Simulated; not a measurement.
## Simulated STM of Ni(110)-(1x2)-Sb surface alloy

Wanted: filled- and empty-state images of Ni(110)-(1x2)-Sb surface alloy.

Program: an electronic-structure code. Level of theory: plane-wave DFT, LDA, built-in PAW, in the first sound run; inputs show where later runs differ. Results are calculated unless marked as measured.

## (1) The structure

The cell holds 10 atoms: 9 Ni and 1 Sb. Its edges and angles: a = 7.040 Å, b = 2.489 Å, c = 22.518 Å, α = 90.0°, β = 90.0°, γ = 90.0°. Vacuum lies along c.

## (2) Relaxing the slab

The structure is relaxed first, because levels and dipoles at a surface follow the positions of the outer atoms.

Input file input.yaml:

```yaml
crystal:
  lattice:
    - [7.04, 0.0, 0.0]
    - [0.0, 2.4890158698, 0.0]
    - [0.0, 0.0, 22.5180317396]
  atoms:
    - { symbol: Ni, position: [0.0, 0.0, 0.3774752651], spin: 0.7 }
    - { symbol: Ni, position: [0.5, 0.0, 0.3774752651], spin: 0.7 }
    - { symbol: Ni, position: [0.25, 0.5, 0.4327424372], spin: 0.7 }
    - { symbol: Ni, position: [0.75, 0.5, 0.4327424372], spin: 0.7 }
    - { symbol: Ni, position: [0.0, 0.0, 0.4880096092], spin: 0.7 }
    - { symbol: Ni, position: [0.5, 0.0, 0.4880096092], spin: 0.7 }
    - { symbol: Ni, position: [0.25, 0.5, 0.5432767813], spin: 0.7 }
    - { symbol: Ni, position: [0.75, 0.5, 0.5432767813], spin: 0.7 }
    - { symbol: Ni, position: [0.0, 0.0, 0.5985439534], spin: 0.7 }
    - { symbol: Sb, position: [0.5, 0.0, 0.6225247349] }
magnetization:
  spin_polarized: true
kpoints:
  mp_grid: { grid: [4, 11, 1] }
hamiltonian:
  xc: lda
scf:
  occupations: { method: fermi_dirac, width: 0.1 }
  convergence: { dr2_threshold: 1.0e-08 }
efield:
  axis: 3
  dipole_correction: true
  ramp_position: 0.97
  ramp_width: 0.06
relax:
  f_tol: 0.015
  max_steps: 90
  constraints: [{ sites: [0, 1, 2, 3] }]
output:
  write_potential: true
  write_density: true
  volumetric_format: npy
```

The run is started by

```sh
$ dft run input.yaml --threads 4 --pin off --max-ram 6144MiB --backend cpu --events-out ev --progress --plain --runs-dir out
```

Numbers of over 12 decimals in the logs are rounded to 6 here.

Log:

```text
Engine: dft, aarch64-unknown-linux-gnu
Pseudopotentials: kind: paw
Pseudopotential: Ni, paw, valence charge 18, recommended cutoff 420 eV (normal), Ni.paw
Pseudopotential: Sb, paw, valence charge 15, recommended cutoff 420 eV (normal), Sb.paw
Functional definition: SPW92
  exchange = slater_x
  correlation = pw_c
Crystal: 10 atoms, lattice volume = 394.576 Å³
Basis set: ecut = 420 eV, 7721 PW (Γ)
Bands: 110, of which v1, the nominal top of the filled ones, is band 89 counted from 1 (88 counted from 0)
Symmetry: 4 space group operations
k-points: 18 of 44
Non-local potential: Ni, projectors of the file, l = 0: 3, l = 1: 2, l = 2: 3, l = 3: 1
Non-local potential: Sb, projectors of the file, l = 0: 2, l = 1: 2, l = 2: 2, l = 3: 2
PAW form: soft (Blöchl's): semilocal exchange-correlation on the pseudo side does not see the compensation charge
PAW frozen core: Ni, regenerated for the run's functional, and the local potential with it (the file was generated under x = pbe(κ = 0.804, μ = 0.219515), c = pbe(β = 0.066725))
PAW frozen core: Sb, regenerated for the run's functional, and the local potential with it (the file was generated under x = pbe(κ = 0.804, μ = 0.219515), c = pbe(β = 0.066725))
PAW one-centre angular grid: Ni, 590 points (default); XC on 64 Gauss nodes
PAW one-centre angular grid: Sb, 590 points (default); XC on 64 Gauss nodes
Initial density: superposition of atomic densities (neutral atoms: chi_scale 0, normalization atom)
Starting moments: Σ|m| = 6.3 μB on 9 of 10 sites
Initial wavefunctions: pseudopotential atomic-orbital guess
Functional: x = slater, c = lda
SCF iter   1: F=—  HF=-58280.929186 eV  |F-HF|=—  |Δ(HF+E_count)|=         —  Δρ=2.03e-2 (↑1.48e-2 ↓2.03e-2)  dr2=1.99e1  dr2_m=3.51e-1  M=6.323 μB ∫|m|=6.624 μB  β_m=1.00  ethr=3.10e-3  p=-0.000 e·Å  D=-3.43e-7 V/Å  ΔV_dip=0.00 eV  dr2_dipole=1.65e0  V_vac-E_F(+/−)=7.11/7.11 eV  ⟨swp⟩=11.1  Hψ=21207  notcnv=0  defer=140
Mixer restart at iter 1: flushing history
efield: sawtooth ramp at fractional position 0.9700 (set: `efield.ramp_position`, or a place that a band, a saddle search or an elastic batch's reference lends), width 0.0600; the density the first Hamiltonian is built on has a dipole p = -0.000 e·Å; the dipole correction subtracts the counter field D = -3.43e-7 V/Å, which shifts the + side's vacuum level by +0.00 eV against the − side's; the planar-averaged density in the ramp window peaks in size at 5.5e-6 e/Å³
preconditioner: auto → LDOS  [metal: Δε(μ)=0.005 eV  Ē_g=9.196 eV  σ=0.100 eV  W_gap=0.01  n_scr=68 (ndim 8)  ℏωp=19.2 eV  f_vac=0.621  D(μ)=19.54/eV (n_scr^D=172)]
spin=Collinear: LDOS preconditioning applied to the charge; magnetization (m = ρ↑ − ρ↓) channel mixes plain (no charge-response kernel on spin).
SCF iter   2: F=—  HF=-58281.740614 eV  |F-HF|=—  |Δ(HF+E_count)|=   8.11e-1  Δρ=1.43e-2 (↑1.43e-2 ↓1.28e-2)  dr2=4.87e0  dr2_m=9.67e-3  M=6.248 μB ∫|m|=6.715 μB  β_m=0.33  ethr=3.10e-3  p=0.041 e·Å  D=1.86e-2 V/Å  ΔV_dip=-0.42 eV  dr2_dipole=2.89e-1  V_vac-E_F(+/−)=5.85/6.27 eV  ⟨swp⟩=2.9  Hψ=6751  notcnv=0  defer=266
density mixer auto → msr1: a metal under ldos (density of states about μ 3.31 of a free-electron gas's, 68 screened modes)
SCF iter   3: F=—  HF=-58285.970013 eV  |F-HF|=—  |Δ(HF+E_count)|=    4.23e0  Δρ=4.89e-3 (↑3.74e-3 ↓4.89e-3)  dr2=6.57e-1  dr2_m=9.66e-3  M=6.238 μB ∫|m|=6.741 μB  β_m=0.39  ethr=2.75e-3  p=0.057 e·Å  D=2.60e-2 V/Å  ΔV_dip=-0.59 eV  dr2_dipole=4.44e-2  V_vac-E_F(+/−)=5.11/5.69 eV  ⟨swp⟩=3.2  Hψ=6572  notcnv=0  defer=258
SCF iter   4: F=—  HF=-58288.744393 eV  |F-HF|=—  |Δ(HF+E_count)|=    2.77e0  Δρ=5.94e-3 (↑2.78e-3 ↓5.94e-3)  dr2=1.84e-1  dr2_m=2.18e-2  M=6.082 μB ∫|m|=6.664 μB  β_m=0.70  ethr=3.71e-4  p=0.071 e·Å  D=3.23e-2 V/Å  ΔV_dip=-0.73 eV  dr2_dipole=5.99e-4  V_vac-E_F(+/−)=4.56/5.28 eV  ⟨swp⟩=2.9  Hψ=6128  notcnv=0  defer=261
SCF iter   5: F=—  HF=-58290.041722 eV  |F-HF|=—  |Δ(HF+E_count)|=         —  Δρ=7.25e-3 (↑4.34e-3 ↓7.25e-3)  dr2=1.13e-1  dr2_m=9.07e-2  M=5.569 μB ∫|m|=6.136 μB  β_m=0.70  ethr=1.04e-4  p=0.059 e·Å  D=2.71e-2 V/Å  ΔV_dip=-0.61 eV  dr2_dipole=9.71e-4  V_vac-E_F(+/−)=4.43/5.04 eV  ⟨swp⟩=2.8  Hψ=8395  notcnv=0  defer=267
SCF iter   6: F=—  HF=-58290.031770 eV  |F-HF|=—  |Δ(HF+E_count)|=   9.95e-3  Δρ=3.89e-3 (↑1.56e-3 ↓3.89e-3)  dr2=3.86e-2  dr2_m=1.74e-2  M=5.447 μB ∫|m|=5.988 μB  β_m=0.76  ethr=6.40e-5  p=0.059 e·Å  D=2.72e-2 V/Å  ΔV_dip=-0.61 eV  dr2_dipole=3.80e-4  V_vac-E_F(+/−)=4.41/5.02 eV  ⟨swp⟩=2.1  Hψ=6896  notcnv=0  defer=270
SCF iter   7: F=—  HF=-58290.033402 eV  |F-HF|=—  |Δ(HF+E_count)|=   1.63e-3  Δρ=2.97e-3 (↑1.68e-3 ↓2.97e-3)  dr2=4.80e-2  dr2_m=2.36e-3  M=5.496 μB ∫|m|=6.027 μB  β_m=0.63  ethr=2.18e-5  p=0.055 e·Å  D=2.50e-2 V/Å  ΔV_dip=-0.56 eV  dr2_dipole=4.68e-4  V_vac-E_F(+/−)=4.38/4.94 eV  ⟨swp⟩=2.4  Hψ=7561  notcnv=0  defer=266
SCF iter   8: F=—  HF=-58290.020870 eV  |F-HF|=—  |Δ(HF+E_count)|=   1.25e-2  Δρ=5.34e-4 (↑5.09e-4 ↓5.34e-4)  dr2=2.37e-3  dr2_m=6.58e-5  M=5.469 μB ∫|m|=5.993 μB  β_m=0.55  ethr=2.18e-5  p=0.057 e·Å  D=2.59e-2 V/Å  ΔV_dip=-0.58 eV  dr2_dipole=4.53e-6  V_vac-E_F(+/−)=4.38/4.96 eV  ⟨swp⟩=2.0  Hψ=6644  notcnv=0  defer=269
SCF iter   9: F=—  HF=-58290.020320 eV  |F-HF|=—  |Δ(HF+E_count)|=   5.50e-4  Δρ=2.86e-4 (↑6.42e-5 ↓2.86e-4)  dr2=2.12e-4  dr2_m=7.96e-5  M=5.473 μB ∫|m|=5.998 μB  β_m=0.55  ethr=1.34e-6  p=0.056 e·Å  D=2.58e-2 V/Å  ΔV_dip=-0.58 eV  dr2_dipole=2.02e-6  V_vac-E_F(+/−)=4.37/4.95 eV  ⟨swp⟩=3.2  Hψ=7466  notcnv=0  defer=269
SCF iter  10: F=—  HF=-58290.020334 eV  |F-HF|=—  |Δ(HF+E_count)|=   1.38e-5  Δρ=9.02e-5 (↑4.74e-5 ↓9.02e-5)  dr2=1.93e-5  dr2_m=1.25e-5  M=5.475 μB ∫|m|=5.999 μB  β_m=0.70  ethr=1.20e-7  p=0.056 e·Å  D=2.58e-2 V/Å  ΔV_dip=-0.58 eV  dr2_dipole=9.04e-8  V_vac-E_F(+/−)=4.37/4.95 eV  ⟨swp⟩=2.0  Hψ=5548  notcnv=0  defer=269
SCF iter  11: F=—  HF=-58290.020350 eV  |F-HF|=—  |Δ(HF+E_count)|=   1.58e-5  Δρ=4.73e-5 (↑3.47e-5 ↓4.73e-5)  dr2=1.67e-5  dr2_m=1.23e-6  M=5.476 μB ∫|m|=6.000 μB  β_m=0.57  ethr=1.09e-8  p=0.056 e·Å  D=2.57e-2 V/Å  ΔV_dip=-0.58 eV  dr2_dipole=5.94e-8  V_vac-E_F(+/−)=4.37/4.95 eV  ⟨swp⟩=2.3  Hψ=7181  notcnv=0  defer=269
SCF iter  12: F=—  HF=-58290.020346 eV  |F-HF|=—  |Δ(HF+E_count)|=   3.46e-6  Δρ=1.65e-5 (↑1.65e-5 ↓8.80e-6)  dr2=1.14e-6  dr2_m=2.36e-7  M=5.476 μB ∫|m|=6.000 μB  β_m=0.55  ethr=9.44e-9  p=0.056 e·Å  D=2.57e-2 V/Å  ΔV_dip=-0.58 eV  dr2_dipole=4.20e-9  V_vac-E_F(+/−)=4.37/4.95 eV  ⟨swp⟩=2.0  Hψ=5974  notcnv=0  defer=269
[...]
preconditioner: auto → LDOS  [metal: Δε(μ)=0.001 eV  Ē_g=9.330 eV  σ=0.100 eV  W_gap=0.00  n_scr=34 (ndim 8)  ℏωp=19.2 eV  f_vac=0.651  D(μ)=17.16/eV (n_scr^D=148)]
spin=Collinear: LDOS preconditioning applied to the charge; magnetization (m = ρ↑ − ρ↓) channel mixes plain (no charge-response kernel on spin).
SCF iter   2: F=—  HF=-58290.598261 eV  |F-HF|=—  |Δ(HF+E_count)|=   1.13e-4  Δρ=3.63e-5 (↑3.63e-5 ↓3.43e-5)  dr2=8.42e-6  dr2_m=3.75e-7  M=4.729 μB ∫|m|=5.189 μB  β_m=0.33  ethr=6.40e-8  p=0.042 e·Å  D=1.95e-2 V/Å  ΔV_dip=-0.44 eV  dr2_dipole=2.28e-7  V_vac-E_F(+/−)=4.40/4.84 eV  ⟨swp⟩=2.0  Hψ=6115  notcnv=0  defer=310
density mixer auto → msr1: a metal under ldos (density of states about μ 3.19 of a free-electron gas's, 68 screened modes)
SCF iter   3: F=—  HF=-58290.598261 eV  |F-HF|=—  |Δ(HF+E_count)|=   1.11e-7  Δρ=2.60e-5 (↑2.60e-5 ↓2.08e-5)  dr2=2.29e-6  dr2_m=4.99e-7  M=4.729 μB ∫|m|=5.189 μB  β_m=0.51  ethr=4.76e-9  p=0.042 e·Å  D=1.95e-2 V/Å  ΔV_dip=-0.44 eV  dr2_dipole=4.62e-10  V_vac-E_F(+/−)=4.40/4.84 eV  ⟨swp⟩=2.0  Hψ=5889  notcnv=0  defer=310
SCF iter   4: F=—  HF=-58290.598263 eV  |F-HF|=—  |Δ(HF+E_count)|=   1.79e-6  Δρ=1.26e-5 (↑1.26e-5 ↓1.01e-5)  dr2=8.93e-7  dr2_m=2.29e-7  M=4.728 μB ∫|m|=5.189 μB  β_m=0.67  ethr=1.29e-9  p=0.042 e·Å  D=1.95e-2 V/Å  ΔV_dip=-0.44 eV  dr2_dipole=1.87e-8  V_vac-E_F(+/−)=4.40/4.84 eV  ⟨swp⟩=2.0  Hψ=6196  notcnv=0  defer=310
SCF iter   5: F=—  HF=-58290.598264 eV  |F-HF|=—  |Δ(HF+E_count)|=   1.06e-6  Δρ=1.32e-5 (↑1.32e-5 ↓8.49e-6)  dr2=7.16e-7  dr2_m=1.54e-7  M=4.728 μB ∫|m|=5.188 μB  β_m=0.60  ethr=5.04e-10  p=0.042 e·Å  D=1.95e-2 V/Å  ΔV_dip=-0.44 eV  dr2_dipole=7.81e-9  V_vac-E_F(+/−)=4.40/4.84 eV  ⟨swp⟩=2.1  Hψ=7033  notcnv=0  defer=310
SCF iter   6: F=—  HF=-58290.598264 eV  |F-HF|=—  |Δ(HF+E_count)|=   9.55e-8  Δρ=6.04e-6 (↑5.33e-6 ↓6.04e-6)  dr2=1.23e-7  dr2_m=7.57e-8  M=4.728 μB ∫|m|=5.188 μB  β_m=0.69  ethr=4.05e-10  p=0.042 e·Å  D=1.95e-2 V/Å  ΔV_dip=-0.44 eV  dr2_dipole=5.62e-9  V_vac-E_F(+/−)=4.40/4.84 eV  ⟨swp⟩=2.8  Hψ=7554  notcnv=0  defer=310
SCF iter   7: F=—  HF=-58290.598264 eV  |F-HF|=—  |Δ(HF+E_count)|=   1.52e-7  Δρ=2.34e-6 (↑2.18e-6 ↓2.34e-6)  dr2=5.42e-8  dr2_m=4.90e-9  M=4.728 μB ∫|m|=5.188 μB  β_m=0.62  ethr=6.95e-11  p=0.042 e·Å  D=1.95e-2 V/Å  ΔV_dip=-0.44 eV  dr2_dipole=2.14e-9  V_vac-E_F(+/−)=4.40/4.84 eV  ⟨swp⟩=2.7  Hψ=7871  notcnv=0  defer=310
SCF iter   8: F=—  HF=-58290.598264 eV  |F-HF|=—  |Δ(HF+E_count)|=   9.72e-9  Δρ=1.19e-6 (↑1.19e-6 ↓1.06e-6)  dr2=7.50e-9  dr2_m=1.90e-9  M=4.728 μB ∫|m|=5.188 μB  β_m=0.57  ethr=3.06e-11  p=0.042 e·Å  D=1.95e-2 V/Å  ΔV_dip=-0.44 eV  dr2_dipole=7.30e-11  V_vac-E_F(+/−)=4.40/4.84 eV  ⟨swp⟩=2.1  Hψ=6539  notcnv=0  defer=310
SCF iter   9: F=-58290.598264 eV  HF=-58290.598264 eV  |F-HF|=4.94e-9  |Δ(HF+E_count)|=   3.71e-9  Δρ=1.06e-6 (↑4.38e-7 ↓1.06e-6)  dr2=7.70e-9  dr2_m=7.00e-10  M=4.728 μB ∫|m|=5.188 μB  ethr=4.24e-12  p=0.042 e·Å  D=1.95e-2 V/Å  ΔV_dip=-0.44 eV  dr2_dipole=4.09e-11  V_vac-E_F(+/−)=4.40/4.84 eV  ⟨swp⟩=6.8  Hψ=26348  notcnv=0
SCF 6 converged in 9 iterations: F = -58290.598264 eV  dr2 = 7.70e-9
relax step   6: F+E_penalty+E_count = -58290.59826442 eV  Δ(F+E_penalty+E_count) = -8.085e-5 eV  max|allowed force component| = 3.193e-3 eV/Å  Δτ_max = 0.0018 Å  (9 SCF iters, accepted)
NSCF: frozen V_eff on 18 k-points
the band table was solved once a step of the walk had ended and its energy, with any forces and stress, was formed, with the checks that follow a solve (20352 applications of the Hamiltonian). They found nothing against the state; the energy, forces and stress were not computed again (output.eigenvalues in the input reference)
WARN: The output density's exchange-correlation potential varies sharply where the density is thin. Do not read a vacuum level from v_tot or v_xc, or from such a field of the output density. On a cell that repeats whose density bears no net charge and no dipole along the vacuum's axis use v_es (v_loc + v_h of the components); under efield.dipole_correction with no amplitude use v_es + v_field, which holds any externa [...]
SCF converged after 9 iterations
Magnetization: 4.7281 μB (90.8640 up, 86.1360 down)
Absolute magnetization: 5.1924 μB (∫|ρ↑−ρ↓|, with the PAW one-centre terms)
Spin contamination: 0.0701 ħ² per cell (⟨S²⟩ above its minimum at these occupations)
Per-site moments (μB) at R_I (Å): [(0.743625, 0.965523), (0.725602, 0.981191), (0.630299, 0.988915), (0.630299, 0.988915), (0.562123, 0.956559), (0.445952, 0.981191), (0.271013, 0.975969), (0.271013, 0.975969), (0.598939, 0.956559), (-0.000525403, 1.026719)]
Free energy (F): -58290.598264 eV
Harris-Foulkes:  -58290.598264 eV  (|F-HF|=4.94e-9)
Internal energy: -58290.038633 eV  (E = F + TS)
E sigma→0 (E₀):  -58290.318449 eV
Entropy (-TS):   -0.559631 eV (-55.963 meV/atom)
Fermi energy:    2.024606 eV
Dipole field:    D = 0.019464 V/Å  (p = 0.042442 e·Å, saw-weighted, corrected)
Work function:   Φ+ = 4.4026 eV   Φ− = 4.8408 eV
Levels:          The Fermi level and band energies are counted from a zero that moves with the ramp; work functions are not
--- Per-component energies (eV) ---
  E_band       = -5405.066890
  E_kinetic    = 2764.369564
  E_local      = -361670.776311  (includes V_loc(G=0)·N_el)
  E_nonlocal   = 6135.153750
  E_hartree    = 176848.676981
  E_xc         = -895.496077
  E_vxc        = -1078.037174  (∫ρ·V_xc dr)
  E_paw        = -18510.845047  (= ΣΔE_a)
  E_vpaw       = -5254.459491  (= ΣTr[D̂ρ^β])
  E_aug_tail   = 0.003995  (compensation charges beyond the density's cutoff)
  E_efield     = 0.000413  (sawtooth field / dipole correction)
  E_vefield    = 1.325102  (∫n·V_field dr)
  E_ewald      = 137034.408191
  E_core_change = 4.465908  (= ΣΔE_core)
  E_smearing   = -0.559631  (= −TS)
  E_closure    = -0.000000  (closes the sum)
  Σ components = -58290.598264   (vs F -58290.598264, Δ=0.00e0)
--- Forces (eV/Å), atoms counted from 1 ---
  atom   1  Ni     0.00000000     0.00000000     0.91898616
  atom   2  Ni     0.00000000     0.00000000     1.03916695
  atom   3  Ni     0.09289165     0.00000000    -0.97903128
  atom   4  Ni    -0.09289165     0.00000000    -0.97903128
  atom   5  Ni     0.00000000     0.00000000     0.00094044
  atom   6  Ni     0.00000000     0.00000000     0.00319344
  atom   7  Ni    -0.00205501     0.00000000    -0.00087982
  atom   8  Ni     0.00205501     0.00000000    -0.00087982
  atom   9  Ni     0.00000000     0.00000000    -0.00218345
  atom  10  Sb     0.00000000     0.00000000     0.00001883
  max |Σ_I F_I| component: 3.00e-4 eV/Å
--- Band table (eV; the first three rows and the last of 36) ---
  k-point 0 ↑: bands = [... 85 lower, 1.3397, 1.3476, 1.4313, 1.4714, 1.5202, 1.5431, 1.5749, 1.7638, ... 17 higher]
  k-point 1 ↑: bands = [... 85 lower, 1.2681, 1.3424, 1.3672, 1.4899, 1.5131, 1.5461, 1.7931, 1.8492, ... 17 higher]
  k-point 2 ↑: bands = [... 85 lower, 1.2351, 1.3292, 1.3792, 1.5079, 1.5488, 1.7040, 2.2015, 2.2559, ... 17 higher]
  k-point 17 ↓: bands = [... 85 lower, 2.1853, 2.2307, 2.3584, 2.7260, 2.8747, 3.5097, 3.8271, 4.1765, ... 17 higher]
--- Relaxed structure (6 steps of the walk, 6 accepted, 0 SCFs on fresh bases) ---
  F+E_penalty+E_count = -58290.59826442 eV   max|allowed force component| = 3.193e-3 eV/Å
  atoms:
    - { symbol: Ni, position: [0.0, 0.0, 0.377475] }
    - { symbol: Ni, position: [0.500000, 0.0, 0.377475] }
    - { symbol: Ni, position: [0.250000, 0.500000, 0.432742] }
    - { symbol: Ni, position: [0.75, 0.500000, 0.432742] }
    - { symbol: Ni, position: [0.0, 0.0, 0.481421] }
    - { symbol: Ni, position: [0.500000, 0.0, 0.483108] }
    - { symbol: Ni, position: [0.246566, 0.500000, 0.539201] }
    - { symbol: Ni, position: [0.753434, 0.500000, 0.539201] }
    - { symbol: Ni, position: [0.0, 0.0, 0.584402] }
    - { symbol: Sb, position: [0.500000, 0.0, 0.601243] }
```

Wall time 6.3 min (4 threads of Arm Neoverse V2, shared host); peak memory 1.8 GiB.

The steps of the relaxation:

```tsv
step	energy less that of the first step (eV)	largest force component (eV/Å)
1	0.0000	1.3490
2	-0.3165	1.0229
3	-0.5493	0.3413
4	-0.5771	0.0421
5	-0.5778	0.0277
6	-0.5779	0.0032
```

The run keeps the 4 symmetry operations that it works with, so distortions that break them were not tested.

The atoms that moved most (Å):

```tsv
atom	dx	dy	dz	length
Sb10	0.000	0.000	-0.479	0.479
Ni9	0.000	0.000	-0.318	0.318
Ni5	0.000	0.000	-0.148	0.148
Ni6	0.000	0.000	-0.110	0.110
Ni7	-0.024	0.000	-0.092	0.095
Ni8	0.024	0.000	-0.092	0.095
```

Numbers from this step:

```yaml
energy_at_zero_smearing: -58290.3184 eV
total_moment: 4.728 μB
work_function_upper_face: 4.403 eV
work_function_lower_face: 4.841 eV
dipole_along_the_normal: 0.04244 e·Å
step_between_the_vacuum_levels: -0.4383 eV
```

Site moment by atom:

```tsv
atom	site moment (μB)
Ni1	0.744
Ni2	0.726
Ni3	0.630
Ni4	0.630
Ni5	0.562
Ni6	0.446
Ni7	0.271
Ni8	0.271
Ni9	0.599
Sb10	-0.001
```

The relaxation took 6 steps and lowered the energy by 0.58 eV; the largest force on the free atoms ends at 0.0032 eV/Å.

The work function of the upper face is 4.40 eV.

(Continued in part 2 of 3.)

[Logs are printed without paths, hosts, clocks, repeated set-up lines and the standing remarks that a program may print on its own settings, such as how far it seeks lower states.]

[Hosts, paths, dates, database ids (printed as entryN), source tags and the programs' standing remarks are cut or masked in the printed files.]
